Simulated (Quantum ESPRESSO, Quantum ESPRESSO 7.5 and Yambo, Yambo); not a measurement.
**SnS2 (2H monolayer): G0W0 with Yambo, start to end**

Aim: the G0W0 gap of SnS2 (2H monolayer) on PBE, step by step.

Method: PBE and many-body steps on it, plane waves, in Quantum ESPRESSO 7.5 and Yambo 5.3.0.

### Step 1. Set-up

The cell holds 3 atoms: 1 Sn and 2 S. Cell: a = 3.617 Å, b = 3.617 Å, c = 15.000 Å, α = 90.0°, β = 90.0°, γ = 120.0°. Vacuum lies along c.

The structure was relaxed with PBE. The runs that relaxed it are not among those shown.

### Step 2. Ground state

This step: Quantum ESPRESSO 7.5; DFT, PBE, plane waves, norm-conserving pseudopotentials.

The ground-state density comes first.

Input file pw.in:

```
&control
  calculation = 'scf'
  prefix = 'x'
  outdir = 'o'
  pseudo_dir = 'pseudo'
/
&system
  ibrav = 0
  nat = 3
  ntyp = 2
  ecutwfc = 84.0
  nbnd = 22
  force_symmorphic = .true.
/
&electrons
  conv_thr = 1e-10
  electron_maxstep = 80
  mixing_beta = 0.5
/
ATOMIC_SPECIES
  Sn 118.71 Sn.upf
  S 32.06 S.upf
CELL_PARAMETERS angstrom
  3.6174317291 -0.0000000003 0.0000000000
  -1.8087158643 3.1327877740 0.0000000000
  0.0000000000 0.0000000000 15.0000000000
ATOMIC_POSITIONS crystal
  Sn 0.3333333333 0.6666666667 0.5000000000
  S 0.6666666667 0.3333333333 0.6078441703
  S 0.6666666667 0.3333333333 0.3921558297
K_POINTS automatic
  12 12 1 0 0 0
```

The run is started by

```
OMP_NUM_THREADS=1 mpirun -n 4 pw.x -nk 4 -in pw.in > pw.out
```

Output:

```text
Program PWSCF v.7.5 starts

     This program is part of the open-source Quantum ESPRESSO suite
     for quantum simulation of materials; please cite
         "P. Giannozzi et al., J. Phys.:Condens. Matter 21 395502 (2009);
         "P. Giannozzi et al., J. Phys.:Condens. Matter 29 465901 (2017);
         "P. Giannozzi et al., J. Chem. Phys. 152 154105 (2020);
     in publications or presentations arising from this work. More details at
     Message from routine setup:
     using ibrav=0 with symmetry is DISCOURAGED, use correct ibrav instead

     G-vector sticks info

     bravais-lattice index     =            0
     lattice parameter (alat)  =       6.8360  a.u.
     unit-cell volume          =    1147.1473 (a.u.)^3
     number of atoms/cell      =            3
     number of atomic types    =            2
     number of electrons       =        34.00
     number of Kohn-Sham states=           22
     kinetic-energy cutoff     =      84.0000  Ry
     charge density cutoff     =     336.0000  Ry
     scf convergence threshold =      1.0E-10
     mixing beta               =       0.5000
     number of iterations used =            8  plain     mixing
     Exchange-correlation= PBE
                           (   1   4   3   4   0   0   0)

     celldm(1)=   6.835955  celldm(2)=   0.000000  celldm(3)=   0.000000
     celldm(4)=   0.000000  celldm(5)=   0.000000  celldm(6)=   0.000000

     crystal axes: (cart. coord. in units of alat)
               a(1) = (   1.000000  -0.000000   0.000000 )
               a(2) = (  -0.500000   0.866025   0.000000 )
               a(3) = (   0.000000   0.000000   4.146588 )

     reciprocal axes: (cart. coord. in units 2 pi/alat)
               b(1) = (  1.000000  0.577350 -0.000000 )
               b(2) = (  0.000000  1.154701 -0.000000 )
               b(3) = ( -0.000000 -0.000000  0.241162 )
     Pseudo is Norm-conserving + core correction, Zval = 22.0
     Generated using ONCVPSP code by D. R. Hamann
     Using radial grid of 1628 points,  6 beta functions with:
     Pseudo is Norm-conserving + core correction, Zval =  6.0
     Generated using ONCVPSP code by D. R. Hamann
     Using radial grid of 1146 points,  6 beta functions with:
     Sn               22.00   118.71000     Sn( 1.00)
     S                 6.00    32.06000     S ( 1.00)

     12 Sym. Ops. (no inversion) found

   Cartesian axes

     site n.     atom                  positions (alat units)
         1        Sn     tau(   1) = (  -0.0000000   0.5773503   2.0732941  )
         2        S      tau(   2) = (   0.5000000   0.2886751   2.5204795  )
         3        S      tau(   3) = (   0.5000000   0.2886751   1.6261088  )

     number of k points=    19
                       cart. coord. in units 2pi/alat
        k(    1) = (   0.0000000   0.0000000   0.0000000), wk =   0.0138889
        k(    2) = (   0.0000000   0.0962250   0.0000000), wk =   0.0833333
        k(    3) = (   0.0000000   0.1924501   0.0000000), wk =   0.0833333
        k(    4) = (   0.0000000   0.2886751   0.0000000), wk =   0.0833333
        k(    5) = (   0.0000000   0.3849002   0.0000000), wk =   0.0833333
        k(    6) = (   0.0000000   0.4811252   0.0000000), wk =   0.0833333
        k(    7) = (  -0.0000000  -0.5773503   0.0000000), wk =   0.0416667
        k(    8) = (   0.0833333   0.1443376   0.0000000), wk =   0.0833333
        k(    9) = (   0.0833333   0.2405626   0.0000000), wk =   0.1666667
        k(   10) = (   0.0833333   0.3367877   0.0000000), wk =   0.1666667
     [... 7 further rows ...]
        k(   18) = (   0.2500000   0.5292377   0.0000000), wk =   0.1666667
        k(   19) = (   0.3333333   0.5773503   0.0000000), wk =   0.0277778

     Dense  grid:   119265 G-vectors     FFT dimensions: (  40,  40, 180)

     Initial potential from superposition of free atoms

     starting charge      33.9984, renormalised to      34.0000
     Starting wfcs are   21 randomized atomic wfcs +    1 random wfcs

     per-process dynamical memory:    95.2 Mb

     Self-consistent Calculation

     iteration #  1     ecut=    84.00 Ry     beta= 0.50

     Threshold (ethr) on eigenvalues was too large:
     Diagonalizing with lowered threshold

     total energy              =    -487.25730492 Ry
     estimated scf accuracy    <       0.16982524 Ry

     iteration #  2     ecut=    84.00 Ry     beta= 0.50

     total energy              =    -487.29249349 Ry
     estimated scf accuracy    <       0.06495188 Ry

     iteration #  3     ecut=    84.00 Ry     beta= 0.50

     total energy              =    -487.30641745 Ry
     estimated scf accuracy    <       0.00419154 Ry

     iteration #  4     ecut=    84.00 Ry     beta= 0.50

     total energy              =    -487.30684306 Ry
     estimated scf accuracy    <       0.00042273 Ry

     iteration #  5     ecut=    84.00 Ry     beta= 0.50

     total energy              =    -487.30686924 Ry
     estimated scf accuracy    <       0.00002489 Ry

     iteration #  6     ecut=    84.00 Ry     beta= 0.50

     total energy              =    -487.30687454 Ry
     estimated scf accuracy    <       0.00000189 Ry

     iteration #  7     ecut=    84.00 Ry     beta= 0.50

     total energy              =    -487.30687499 Ry
     estimated scf accuracy    <       0.00000009 Ry

     iteration #  8     ecut=    84.00 Ry     beta= 0.50

     total energy              =    -487.30687500 Ry
     estimated scf accuracy    <       0.00000003 Ry

     iteration #  9     ecut=    84.00 Ry     beta= 0.50

     total energy              =    -487.30687501 Ry
     estimated scf accuracy    <          2.2E-09 Ry

     iteration # 10     ecut=    84.00 Ry     beta= 0.50

     total energy              =    -487.30687501 Ry
     estimated scf accuracy    <          3.1E-10 Ry

     iteration # 11     ecut=    84.00 Ry     beta= 0.50

     End of self-consistent calculation

          k = 0.0000 0.0000 0.0000 ( 14867 PWs)   bands (ev):

  -130.1790 -85.9723 -85.9723 -85.9058 -22.1813 -22.1813 -22.0978 -22.0759
   -22.0759 -14.4246 -12.8260  -6.6321  -2.1626  -1.5052  -1.5052  -0.7377
    -0.7377   0.3583   3.8288   4.2960   4.2960   5.0572

          k = 0.0000 0.0962 0.0000 ( 14837 PWs)   bands (ev):

  -130.1790 -85.9723 -85.9723 -85.9058 -22.1827 -22.1759 -22.0946 -22.0805
   -22.0767 -14.3480 -12.7667  -6.6237  -2.1407  -2.0925  -1.6340  -1.0843
    -0.7854   0.7646   3.9453   4.1770   4.4431   5.1674

          k = 0.0000 0.1925 0.0000 ( 14881 PWs)   bands (ev):

  -130.1790 -85.9725 -85.9723 -85.9058 -22.1876 -22.1613 -22.0937 -22.0857
   -22.0791 -14.1248 -12.5982  -6.6383  -3.0991  -2.3036  -1.9521  -1.6120
    -0.9104   1.1657   3.3448   4.7540   4.7888   5.4083

          k = 0.0000 0.2887 0.0000 ( 14875 PWs)   bands (ev):

     [... further k-points ...]

     highest occupied, lowest unoccupied level (ev):    -0.7377    0.0338

!    total energy              =    -487.30687501 Ry
     estimated scf accuracy    <          2.7E-11 Ry

     The total energy is the sum of the following terms:
     one-electron contribution =   -1262.81620384 Ry
     hartree contribution      =     622.32586175 Ry
     xc contribution           =     -66.68546694 Ry
     ewald contribution        =     219.86893403 Ry

     convergence has been achieved in  11 iterations

     XML data file, charge density, pseudopotentials, collected wavefunctions

=------------------------------------------------------------------------------=
   JOB DONE.
=------------------------------------------------------------------------------=
```

Elapsed: 26 s, on 4 MPI ranks of Arm Neoverse V2, shared host; peak memory 0.63 GiB; 1.7 min of CPU time.

This step gave:

- total energy: -6630.1478 eV
- gap: 0.7715 eV
- k of the valence top: 0, 0, 0
- k of the conduction bottom: 0, -0.5, 0
- least direct gap: 1.056 eV

The gap is indirect, with the least direct gap 0.28 eV higher.

### Step 3. Bands along the symmetry lines

The cheap functional maps the bands first; the places of the edges decide which points the dearer methods must see.

Input file pw.in:

```
&control
  calculation = 'bands'
  prefix = 'x'
  outdir = 'o'
  pseudo_dir = 'pseudo'
/
&system
  ibrav = 0
  nat = 3
  ntyp = 2
  ecutwfc = 84.0
  nbnd = 23
  force_symmorphic = .true.
/
&electrons
  conv_thr = 1e-9
  electron_maxstep = 80
  diago_full_acc = .true.
  diago_thr_init = 5e-6
/
ATOMIC_SPECIES
  Sn 118.71 Sn.upf
  S 32.06 S.upf
CELL_PARAMETERS angstrom
  3.6174317291 -0.0000000003 0.0000000000
  -1.8087158643 3.1327877740 0.0000000000
  0.0000000000 0.0000000000 15.0000000000
ATOMIC_POSITIONS crystal
  Sn 0.3333333333 0.6666666667 0.5000000000
  S 0.6666666667 0.3333333333 0.6078441703
  S 0.6666666667 0.3333333333 0.3921558297
K_POINTS crystal
  25
  0.00000000 0.00000000 0.00000000 1
  0.06250000 0.00000000 0.00000000 1
  0.12500000 0.00000000 0.00000000 1
  0.18750000 0.00000000 0.00000000 1
  0.25000000 0.00000000 0.00000000 1
  0.31250000 0.00000000 0.00000000 1
  0.37500000 0.00000000 0.00000000 1
  0.43750000 0.00000000 0.00000000 1
  0.50000000 0.00000000 0.00000000 1
  0.47916667 0.04166667 0.00000000 1
  0.45833333 0.08333333 0.00000000 1
  0.43750000 0.12500000 0.00000000 1
  0.41666666 0.16666666 0.00000000 1
  0.39583333 0.20833333 0.00000000 1
  0.37500000 0.25000000 0.00000000 1
  0.35416666 0.29166666 0.00000000 1
  0.33333333 0.33333333 0.00000000 1
  0.29166666 0.29166666 0.00000000 1
  0.25000000 0.25000000 0.00000000 1
  0.20833333 0.20833333 0.00000000 1
  0.16666666 0.16666666 0.00000000 1
  0.12500000 0.12500000 0.00000000 1
  0.08333333 0.08333333 0.00000000 1
  0.04166667 0.04166667 0.00000000 1
  0.00000000 0.00000000 0.00000000 1
```

Output:

```text
[banner, memory and clock lines left out]
Program PWSCF v.7.5 starts

     Atomic positions and unit cell read from directory:
     o/x.save/

     Message from routine setup:
     using ibrav=0 with symmetry is DISCOURAGED, use correct ibrav instead

     G-vector sticks info

     bravais-lattice index     =            0
     lattice parameter (alat)  =       6.8360  a.u.
     unit-cell volume          =    1147.1473 (a.u.)^3
     number of atoms/cell      =            3
     number of atomic types    =            2
     number of electrons       =        34.00
     number of Kohn-Sham states=           23
     kinetic-energy cutoff     =      84.0000  Ry
     charge density cutoff     =     336.0000  Ry
     Exchange-correlation= PBE
                           (   1   4   3   4   0   0   0)

     celldm(1)=   6.835955  celldm(2)=   0.000000  celldm(3)=   0.000000
     celldm(4)=   0.000000  celldm(5)=   0.000000  celldm(6)=   0.000000

     crystal axes: (cart. coord. in units of alat)
               a(1) = (   1.000000  -0.000000   0.000000 )
               a(2) = (  -0.500000   0.866025   0.000000 )
               a(3) = (   0.000000   0.000000   4.146588 )

     reciprocal axes: (cart. coord. in units 2 pi/alat)
               b(1) = (  1.000000  0.577350 -0.000000 )
               b(2) = (  0.000000  1.154701 -0.000000 )
               b(3) = ( -0.000000 -0.000000  0.241162 )
     Pseudo is Norm-conserving + core correction, Zval = 22.0
     Generated using ONCVPSP code by D. R. Hamann
     Using radial grid of 1628 points,  6 beta functions with:
     Pseudo is Norm-conserving + core correction, Zval =  6.0
     Generated using ONCVPSP code by D. R. Hamann
     Using radial grid of 1146 points,  6 beta functions with:
     Sn               22.00   118.71000     Sn( 1.00)
     S                 6.00    32.06000     S ( 1.00)

     12 Sym. Ops. (no inversion) found

   Cartesian axes

     site n.     atom                  positions (alat units)
         1        Sn     tau(   1) = (  -0.0000000   0.5773503   2.0732941  )
         2        S      tau(   2) = (   0.5000000   0.2886751   2.5204795  )
         3        S      tau(   3) = (   0.5000000   0.2886751   1.6261088  )

     number of k points=    25
                       cart. coord. in units 2pi/alat
        k(    1) = (   0.0000000   0.0000000   0.0000000), wk =   0.0800000
        k(    2) = (   0.0625000   0.0360844   0.0000000), wk =   0.0800000
        k(    3) = (   0.1250000   0.0721688   0.0000000), wk =   0.0800000
[...]
[... 13 further rows ...]
        k(   24) = (   0.0416667   0.0721688   0.0000000), wk =   0.0800000
        k(   25) = (   0.0000000   0.0000000   0.0000000), wk =   0.0800000

     Dense  grid:   119265 G-vectors     FFT dimensions: (  40,  40, 180)

     The potential is recalculated from file :
     o/x.save/charge-density

     Starting wfcs are   21 randomized atomic wfcs +    2 random wfcs

     Band Structure Calculation

     End of band structure calculation

          k = 0.0000 0.0000 0.0000 ( 14867 PWs)   bands (ev):

  -130.1790 -85.9723 -85.9723 -85.9059 -22.1814 -22.1814 -22.0979 -22.0759
   -22.0759 -14.4246 -12.8260  -6.6321  -2.1626  -1.5053  -1.5053  -0.7377
    -0.7377   0.3582   3.8287   4.2959   4.2959   5.0572   5.7644

          k = 0.0625 0.0361 0.0000 ( 14845 PWs)   bands (ev):

  -130.1790 -85.9723 -85.9723 -85.9059 -22.1821 -22.1783 -22.0960 -22.0786
[...]
-0.7649   0.6210   4.0360   4.0832   4.3817   5.1230   5.8097

          k = 0.1250 0.0722 0.0000 ( 14861 PWs)   bands (ev):

[...]
-0.8406   1.0211   3.6376   4.4999   4.5942   5.2776   5.9323

[...]
k = 0.0417 0.0722 0.0000 ( 14844 PWs)   bands (ev):

[...]
-0.7754   0.6889   4.0287   4.0989   4.3995   5.1429   5.8244

          k = 0.0000 0.0000 0.0000 ( 14867 PWs)   bands (ev):

  -130.1791 -85.9723 -85.9723 -85.9059 -22.1814 -22.1814 -22.0979 -22.0759
   -22.0759 -14.4246 -12.8260  -6.6321  -2.1626  -1.5053  -1.5053  -0.7377
    -0.7377   0.3582   3.8287   4.2959   4.2959   5.0572   5.7644

     XML data file, pseudopotentials, collected wavefunctions
```

Wall time 10 s (4 MPI ranks); peak memory 0.47 GiB; 40 s of CPU time.

Numbers from this step:

```
gap                        : 0.7715 eV
k of the valence top       : 0, 0, 0
k of the conduction bottom : 0.5, 0, 0
least direct gap           : 1.056 eV
```

The gap is 0.771 eV, as in the run before at this level.

The electronic bands at the labelled points (eV, zero at the top of the highest filled band):

| point | band 14 | band 15 | band 16 | band 17 | band 18 | band 19 | band 20 | band 21 |
| --- | --- | --- | --- | --- | --- | --- | --- | --- |
| Γ | -0.77 | -0.77 | 0.00 | 0.00 | 1.10 | 4.57 | 5.03 | 5.03 |
| halfway | -2.34 | -1.59 | -0.81 | -0.33 | 1.76 | 3.62 | 5.65 | 5.72 |
| M | -3.62 | -2.21 | -0.62 | -0.28 | 0.77 | 2.81 | 4.82 | 5.70 |
| halfway | -3.73 | -3.02 | -1.42 | -0.22 | 1.31 | 3.24 | 5.72 | 5.84 |
| K | -3.51 | -3.13 | -2.15 | -0.15 | 1.60 | 2.96 | 6.67 | 6.94 |
| halfway | -2.59 | -2.39 | -0.82 | -0.60 | 2.03 | 3.99 | 5.02 | 6.13 |
| Γ | -0.77 | -0.77 | 0.00 | 0.00 | 1.10 | 4.57 | 5.03 | 5.03 |

### Step 4. Empty states on the mesh, 9×9×1 mesh, 72 bands

The sums over transitions need many empty states on a uniform mesh; this step solves for them.

Input file pw.in:

```
&control
  calculation = 'nscf'
  prefix = 'x'
  outdir = 'o'
  pseudo_dir = 'pseudo'
/
&system
  ibrav = 0
  nat = 3
  ntyp = 2
  ecutwfc = 84.0
  nbnd = 72
  force_symmorphic = .true.
/
&electrons
  conv_thr = 1e-9
  electron_maxstep = 80
  diago_full_acc = .true.
  diago_thr_init = 5e-6
/
ATOMIC_SPECIES
  Sn 118.71 Sn.upf
  S 32.06 S.upf
CELL_PARAMETERS angstrom
  3.6174317291 -0.0000000003 0.0000000000
  -1.8087158643 3.1327877740 0.0000000000
  0.0000000000 0.0000000000 15.0000000000
ATOMIC_POSITIONS crystal
  Sn 0.3333333333 0.6666666667 0.5000000000
  S 0.6666666667 0.3333333333 0.6078441703
  S 0.6666666667 0.3333333333 0.3921558297
K_POINTS automatic
  9 9 1 0 0 0
```

Output:

```text
[banner, memory and clock lines left out]
Program PWSCF v.7.5 starts

     Atomic positions and unit cell read from directory:
     o/x.save/

     Message from routine setup:
     using ibrav=0 with symmetry is DISCOURAGED, use correct ibrav instead

     G-vector sticks info

     bravais-lattice index     =            0
     lattice parameter (alat)  =       6.8360  a.u.
     unit-cell volume          =    1147.1473 (a.u.)^3
     number of atoms/cell      =            3
     number of atomic types    =            2
     number of electrons       =        34.00
     number of Kohn-Sham states=           72
     kinetic-energy cutoff     =      84.0000  Ry
     charge density cutoff     =     336.0000  Ry
     Exchange-correlation= PBE
                           (   1   4   3   4   0   0   0)

     celldm(1)=   6.835955  celldm(2)=   0.000000  celldm(3)=   0.000000
     celldm(4)=   0.000000  celldm(5)=   0.000000  celldm(6)=   0.000000

     crystal axes: (cart. coord. in units of alat)
               a(1) = (   1.000000  -0.000000   0.000000 )
               a(2) = (  -0.500000   0.866025   0.000000 )
               a(3) = (   0.000000   0.000000   4.146588 )

     reciprocal axes: (cart. coord. in units 2 pi/alat)
               b(1) = (  1.000000  0.577350 -0.000000 )
               b(2) = (  0.000000  1.154701 -0.000000 )
               b(3) = ( -0.000000 -0.000000  0.241162 )
     Pseudo is Norm-conserving + core correction, Zval = 22.0
     Generated using ONCVPSP code by D. R. Hamann
     Using radial grid of 1628 points,  6 beta functions with:
     Pseudo is Norm-conserving + core correction, Zval =  6.0
     Generated using ONCVPSP code by D. R. Hamann
     Using radial grid of 1146 points,  6 beta functions with:
     Sn               22.00   118.71000     Sn( 1.00)
     S                 6.00    32.06000     S ( 1.00)

     12 Sym. Ops. (no inversion) found

   Cartesian axes

     site n.     atom                  positions (alat units)
         1        Sn     tau(   1) = (  -0.0000000   0.5773503   2.0732941  )
         2        S      tau(   2) = (   0.5000000   0.2886751   2.5204795  )
         3        S      tau(   3) = (   0.5000000   0.2886751   1.6261088  )

     number of k points=    12
                       cart. coord. in units 2pi/alat
        k(    1) = (   0.0000000   0.0000000   0.0000000), wk =   0.0246914
        k(    2) = (   0.0000000   0.1283001   0.0000000), wk =   0.1481481
        k(    3) = (   0.0000000   0.2566001   0.0000000), wk =   0.1481481
[...]
k(   11) = (   0.2222222   0.5132002   0.0000000), wk =   0.2962963
        k(   12) = (   0.3333333   0.5773503   0.0000000), wk =   0.0493827

     Dense  grid:   119265 G-vectors     FFT dimensions: (  40,  40, 180)

     The potential is recalculated from file :
     o/x.save/charge-density

     Starting wfcs are   21 randomized atomic wfcs +   51 random wfcs

     Band Structure Calculation

     End of band structure calculation

          k = 0.0000 0.0000 0.0000 ( 14867 PWs)   bands (ev):

  -130.1791 -85.9723 -85.9723 -85.9059 -22.1814 -22.1814 -22.0979 -22.0759
   -22.0759 -14.4246 -12.8260  -6.6321  -2.1626  -1.5053  -1.5053  -0.7377
    -0.7377   0.3582   3.8287   4.2959   4.2959   5.0572   5.7644   6.7155
[...]
k = 0.0000 0.1283 0.0000 ( 14857 PWs)   bands (ev):

[...]
k = 0.0000 0.2566 0.0000 ( 14899 PWs)   bands (ev):

[...]
22.2408  22.3459  22.7474  23.2887  23.3104  23.7590  23.9127  24.2984
    24.4527  24.7524  24.9146  25.1186  25.6946  26.0418  26.1088  26.5056

          k = 0.0000 0.3849 0.0000 ( 14905 PWs)   bands (ev):

     [... further k-points ...]

     highest occupied, lowest unoccupied level (ev):    -0.7377    0.1047

     XML data file, pseudopotentials, collected wavefunctions
```

Elapsed: 27 s, on 4 MPI ranks; peak memory 0.72 GiB; 1.8 min of CPU time.

Numbers from this step:

```yaml
gap: 0.8424 eV
k_of_the_valence_top: 0, 0, 0
k_of_the_conduction_bottom: 0, 0.4444, 0
least_direct_gap: 1.096 eV
k_points_computed: 12
lowest_point_of_the_top_converged_band_above_the_valence_top: 26.43 eV
```

On this mesh the gap is 0.842 eV. The earlier step found 0.772 eV, so this mesh misses an edge.

(Continued in part 2 of 2.)

[Paths, hosts, dates, memory and timing lines, banners, echoed tables and standing remarks are left out of the program output.]

[Logs are printed without paths, hosts, clocks, repeated set-up lines and the standing remarks that a program may print on its own settings, such as how far it seeks lower states.]

[Runs of the session that timed out or met a known fault of the program may be left out.]

[Hosts, paths, dates, database ids (printed as entryN), source tags and the programs' standing remarks are cut or masked in the printed files.]
